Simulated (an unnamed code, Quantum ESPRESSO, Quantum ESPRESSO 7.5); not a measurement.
# Evanescent states of BaZrO3, cubic perovskite type, lattice constant set to 4.061 Å

Wanted: the complex band structure of BaZrO3, cubic perovskite type, lattice constant set to 4.061 Å, as for a tunnel barrier.

Program: Quantum ESPRESSO 7.5. Level of theory: plane-wave DFT, LDA, PseudoDojo norm-conserving pseudopotentials (cross-check by the unnamed code with PAW datasets). Results are calculated unless marked as measured.

**1. Starting point**

Symmetry: Pm-3m, No. 221, cubic system. The conventional cell has a = 4.061 Å, b = 4.061 Å, c = 4.061 Å, α = 90.00°, β = 90.00°, γ = 90.00°. Nearest to Ba lie 12 O at 2.87 Å. Nearest to O lie 2 Zr at 2.03 Å and 4 Ba at 2.87 Å. Zr has 6 O at 2.03 Å nearest. Farther neighbours and most contacts between anions are not listed.

**2. Ground state**

pwcond needs a cell whose third axis lies along the current and stands perpendicular to the other two.

Contents of scf.in:

```
&control
  prefix = 'scf'
  outdir = './out'
  pseudo_dir = './pseudo'
  calculation = 'scf'
  tprnfor = .true.
/
&system
  ibrav = 0
  nat = 5
  ntyp = 3
  ecutwfc = 72
  ecutrho = 288
  occupations = 'fixed'
  nbnd = 24
/
&electrons
  conv_thr = 1e-09
  mixing_beta = 0.6
  electron_maxstep = 120
/
ATOMIC_SPECIES
  Ba  137.3270  Ba.dojo-sr-lda-0.4.1-standard.upf
  O   15.9990  O.dojo-sr-lda-0.4.1-standard.upf
  Zr  91.2240  Zr.dojo-sr-lda-0.4.1-standard.upf
CELL_PARAMETERS angstrom
  4.06100000000000 0.00000000000000 0.00000000000000
  0.00000000000000 4.06100000000000 0.00000000000000
  0.00000000000000 0.00000000000000 4.06100000000000
ATOMIC_POSITIONS crystal
  Ba  0.000000000000 0.000000000000 0.000000000000
  O   0.500000000000 0.500000000000 0.000000000000
  Zr  0.500000000000 0.500000000000 0.500000000000
  O   0.500000000000 0.000000000000 0.500000000000
  O   0.000000000000 0.500000000000 0.500000000000
K_POINTS automatic
  6 6 6 0 0 0
```

Launch:

```sh
OMP_NUM_THREADS=1 mpirun -n 2 pw.x -nk 2 -in scf.in > scf.out
```

The program printed:

```text
Program PWSCF v.7.5 starts
[citation notice left out]

     Parallel version (MPI & OpenMP), running on       2 processor cores
     Number of MPI processes:                 2
     Threads/MPI process:                     1

     MPI processes distributed on     1 nodes
[...]
Current dimensions of program PWSCF are:
     Max number of different atomic species (ntypx) = 10
     Max number of k-points (npk) =  40000
     Max angular momentum in pseudopotentials (lmaxx) =  4
     Message from routine setup:
     using ibrav=0 with symmetry is DISCOURAGED, use correct ibrav instead

     K-points division:     npool     =       2
     Subspace diagonalization in iterative solution of the eigenvalue problem:
     a serial algorithm will be used

     G-vector sticks info
     --------------------
     sticks:   dense  smooth     PW     G-vecs:    dense   smooth      PW
     Sum        1353    1353    401                37385    37385    6031

     Using Slab Decomposition

     bravais-lattice index     =            0
     lattice parameter (alat)  =       7.6742  a.u.
     unit-cell volume          =     451.9554 (a.u.)^3
     number of atoms/cell      =            5
     number of atomic types    =            3
     number of electrons       =        40.00
     number of Kohn-Sham states=           24
     kinetic-energy cutoff     =      72.0000  Ry
     charge density cutoff     =     288.0000  Ry
     scf convergence threshold =      1.0E-09
     mixing beta               =       0.6000
     number of iterations used =            8  plain     mixing
     Exchange-correlation= SLA  PW   NOGX NOGC
                           (   1   4   0   0   0   0   0)

     celldm(1)=   7.674178  celldm(2)=   0.000000  celldm(3)=   0.000000
     celldm(4)=   0.000000  celldm(5)=   0.000000  celldm(6)=   0.000000

     crystal axes: (cart. coord. in units of alat)
               a(1) = (   1.000000   0.000000   0.000000 )
               a(2) = (   0.000000   1.000000   0.000000 )
               a(3) = (   0.000000   0.000000   1.000000 )

     reciprocal axes: (cart. coord. in units 2 pi/alat)
               b(1) = (  1.000000  0.000000  0.000000 )
               b(2) = (  0.000000  1.000000  0.000000 )
               b(3) = (  0.000000  0.000000  1.000000 )

     PseudoPot. # 1 for Ba read from file:
     ./pseudo/Ba.dojo-sr-lda-0.4.1-standard.upf
     Pseudo is Norm-conserving + core correction, Zval = 10.0
     Generated using ONCVPSP code by D. R. Hamann
     Using radial grid of 1912 points,  6 beta functions with:
                l(1) =   0
                l(2) =   0
                l(3) =   1
                l(4) =   1
                l(5) =   2
                l(6) =   2

     PseudoPot. # 2 for O  read from file:
     ./pseudo/O.dojo-sr-lda-0.4.1-standard.upf
     Pseudo is Norm-conserving + core correction, Zval =  6.0
     Generated using ONCVPSP code by D. R. Hamann
     Using radial grid of  926 points,  5 beta functions with:
                l(1) =   0
                l(2) =   0
                l(3) =   1
                l(4) =   1
                l(5) =   2

     PseudoPot. # 3 for Zr read from file:
     ./pseudo/Zr.dojo-sr-lda-0.4.1-standard.upf
     Pseudo is Norm-conserving + core correction, Zval = 12.0
     Generated using ONCVPSP code by D. R. Hamann
     Using radial grid of 1584 points,  6 beta functions with:
                l(1) =   0
                l(2) =   0
                l(3) =   1
                l(4) =   1
                l(5) =   2
                l(6) =   2

     atomic species   valence    mass     pseudopotential
     Ba               10.00   137.32700     Ba( 1.00)
     O                 6.00    15.99900     O ( 1.00)
     Zr               12.00    91.22400     Zr( 1.00)

     48 Sym. Ops., with inversion, found

   Cartesian axes

     site n.     atom                  positions (alat units)
         1        Ba     tau(   1) = (   0.0000000   0.0000000   0.0000000  )
         2        O      tau(   2) = (   0.5000000   0.5000000   0.0000000  )
         3        Zr     tau(   3) = (   0.5000000   0.5000000   0.5000000  )
         4        O      tau(   4) = (   0.5000000   0.0000000   0.5000000  )
         5        O      tau(   5) = (   0.0000000   0.5000000   0.5000000  )

     number of k points=    20
                       cart. coord. in units 2pi/alat
        k(    1) = (   0.0000000   0.0000000   0.0000000), wk =   0.0092593
        k(    2) = (   0.0000000   0.0000000   0.1666667), wk =   0.0555556
        k(    3) = (   0.0000000   0.0000000   0.3333333), wk =   0.0555556
        k(    4) = (   0.0000000   0.0000000  -0.5000000), wk =   0.0277778
        k(    5) = (   0.0000000   0.1666667   0.1666667), wk =   0.1111111
        k(    6) = (   0.0000000   0.1666667   0.3333333), wk =   0.2222222
        k(    7) = (   0.0000000   0.1666667  -0.5000000), wk =   0.1111111
        k(    8) = (   0.0000000   0.3333333   0.3333333), wk =   0.1111111
        k(    9) = (   0.0000000   0.3333333  -0.5000000), wk =   0.1111111
        k(   10) = (   0.0000000  -0.5000000  -0.5000000), wk =   0.0277778
[...]
k(   20) = (  -0.5000000  -0.5000000  -0.5000000), wk =   0.0092593

     Dense  grid:    37385 G-vectors     FFT dimensions: (  45,  45,  45)

     Estimated max dynamical RAM per process >      59.26 MB

     Estimated total dynamical RAM >     109.38 MB

     Check: negative core charge=   -0.000003

     Initial potential from superposition of free atoms

     starting charge      39.9839, renormalised to      40.0000
     Starting wfcs are   27 randomized atomic wfcs

     total cpu time spent up to now is        0.9 secs

     per-process dynamical memory:    46.3 Mb

     Self-consistent Calculation

     iteration #  1     ecut=    72.00 Ry     beta= 0.60
     Davidson diagonalization with overlap
     ethr =  1.00E-02,  avg # of iterations =  4.1

     total cpu time spent up to now is        1.9 secs

     total energy              =    -256.83825667 Ry
     estimated scf accuracy    <       1.48690597 Ry

     iteration #  2     ecut=    72.00 Ry     beta= 0.60
[...]
total energy              =    -257.22160734 Ry
     estimated scf accuracy    <       1.52509362 Ry

     iteration #  3     ecut=    72.00 Ry     beta= 0.60
[...]
total energy              =    -257.50557160 Ry
     estimated scf accuracy    <       0.01147055 Ry

     iteration #  4     ecut=    72.00 Ry     beta= 0.60
[...]
total energy              =    -257.51096659 Ry
     estimated scf accuracy    <       0.00864984 Ry

     iteration #  5     ecut=    72.00 Ry     beta= 0.60
[...]
total energy              =    -257.51286553 Ry
     estimated scf accuracy    <       0.00021157 Ry

     iteration #  6     ecut=    72.00 Ry     beta= 0.60
[...]
total energy              =    -257.51292535 Ry
     estimated scf accuracy    <       0.00000164 Ry

     iteration #  7     ecut=    72.00 Ry     beta= 0.60
[...]
total energy              =    -257.51292596 Ry
     estimated scf accuracy    <       0.00000315 Ry

     iteration #  8     ecut=    72.00 Ry     beta= 0.60
[...]
total energy              =    -257.51292686 Ry
     estimated scf accuracy    <       0.00000021 Ry

     iteration #  9     ecut=    72.00 Ry     beta= 0.60
[...]
total energy              =    -257.51292681 Ry
     estimated scf accuracy    <       0.00000014 Ry

     iteration # 10     ecut=    72.00 Ry     beta= 0.60
[...]
total energy              =    -257.51292683 Ry
     estimated scf accuracy    <          8.1E-09 Ry

     iteration # 11     ecut=    72.00 Ry     beta= 0.60
[...]
total energy              =    -257.51292683 Ry
     estimated scf accuracy    <       0.00000001 Ry

     iteration # 12     ecut=    72.00 Ry     beta= 0.60
[...]
End of self-consistent calculation

          k = 0.0000 0.0000 0.0000 (  4697 PWs)   bands (ev):

   -35.3393 -14.0614 -13.7292 -13.7292 -13.7292  -5.2757  -5.0645  -5.0645
     0.8339   0.8339   0.8339   9.6003   9.6003   9.6003   9.7165   9.7165
     9.7165  10.8066  10.8066  10.8066  14.1653  14.1653  14.1653  15.5678

          k = 0.0000 0.0000 0.1667 (  4689 PWs)   bands (ev):

   -35.3379 -14.1386 -13.7262 -13.7262 -13.7237  -5.3288  -5.0561  -4.7787
     0.8566   0.8566   0.9233   9.1197   9.4161   9.4161   9.4740   9.4740
     9.4821  10.0258  10.7300  10.7300  14.2753  14.8774  14.8774  16.0667

          k = 0.0000 0.0000 0.3333 (  4677 PWs)   bands (ev):

   -35.3350 -14.2989 -13.7201 -13.7201 -13.6950  -5.5204  -5.0390  -4.0625
     0.9025   0.9025   1.0980   7.7534   8.9917   8.9917   9.0802   9.1589
     9.1589   9.2241  10.6455  10.6455  14.5291  16.3176  16.3176  17.2660

          k = 0.0000 0.0000-0.5000 (  4700 PWs)   bands (ev):

   -35.3336 -14.3779 -13.7170 -13.7170 -13.6766  -5.6175  -5.0305  -3.6628
     0.9258   0.9258   1.1835   7.0133   8.8331   8.8331   8.9035   8.9632
     8.9863   8.9863  10.6196  10.6196  14.6799  17.1745  17.1745  17.6174

          k = 0.0000 0.1667 0.1667 (  4667 PWs)   bands (ev):

   -35.3364 -14.1582 -13.8268 -13.7232 -13.6776  -5.2838  -4.8365  -4.7802
     0.8036   0.8849   1.0209   8.7083   8.9420   9.1784   9.1845   9.2936
     9.7472   9.8647  10.3060  10.6389  14.9188  15.0183  15.2036  16.5839

          k = 0.0000 0.1667 0.3333 (  4653 PWs)   bands (ev):

   -35.3336 -14.2603 -13.8493 -13.7173 -13.6890  -5.3761  -4.8346  -4.1099
     0.8285   0.9429   1.0803   7.7088   8.1124   8.7874   8.8089   8.9498
     9.4009   9.8085  10.1857  10.5426  15.1796  16.2657  16.3627  17.6357

[...]
highest occupied, lowest unoccupied level (ev):    10.8657   14.1653

!    total energy              =    -257.51292683 Ry
     estimated scf accuracy    <          1.2E-10 Ry

     The total energy is the sum of the following terms:
     one-electron contribution =     -41.68569426 Ry
     hartree contribution      =      47.14871624 Ry
     xc contribution           =     -58.63242876 Ry
     ewald contribution        =    -204.34352005 Ry

     convergence has been achieved in  12 iterations

     Forces acting on atoms (cartesian axes, Ry/au):

     atom    1 type  1   force =     0.00000000    0.00000000    0.00000000
     atom    2 type  2   force =     0.00000000    0.00000000    0.00000000
     atom    3 type  3   force =     0.00000000    0.00000000    0.00000000
     atom    4 type  2   force =     0.00000000    0.00000000    0.00000000
     atom    5 type  2   force =     0.00000000    0.00000000    0.00000000

     Total force =     0.000000     Total SCF correction =     0.000000

[...]
=------------------------------------------------------------------------------=
   JOB DONE.
=------------------------------------------------------------------------------=
```

Wall time 14 s (2 MPI ranks of Intel Xeon Platinum 8488C (Sapphire Rapids), shared host); peak memory 0.2 GiB; 27 s of CPU time.

Numbers from this step:

```
free energy                          : -3503.6419 eV
valence top, on the run's zero       : 10.87 eV
conduction bottom, on the run's zero : 14.17 eV
gap by band count                    : 3.300 eV
```

The program's own clock; routines nest. Time by routine:

```
     routine  wall time (s)  calls
       PWSCF           13.1      1
   electrons           12.1      1
     c_bands          10.43     12
     cegterg           9.07    120
       h_psi           7.69    545
        fftw            6.5  18506
    vloc_psi           6.35    545
    sum_band           1.55     12
    init_run           0.79      1
      calbec           0.76    585
h_psi:calbec            0.7    545
  add_vuspsi           0.58    545
     wfcinit            0.5      1
   init_us_2           0.41    260
```

The run needed 12 iterations to bring the estimated error under 1e-09 Ry.

(Continued in part 2 of 4.)

[Logs are printed without paths, hosts, clocks, repeated set-up lines and the standing remarks that a program may print on its own settings, such as how far it seeks lower states.]

[Hosts, paths, dates, database ids (printed as entryN), source tags and the programs' standing remarks are cut or masked in the printed files.]

[Maps of the electrostatic potential energy from the unnamed code leave out the sawtooth potential of an applied field or a dipole correction, so their vacuum need not be flat; planar profiles and work functions include it.]
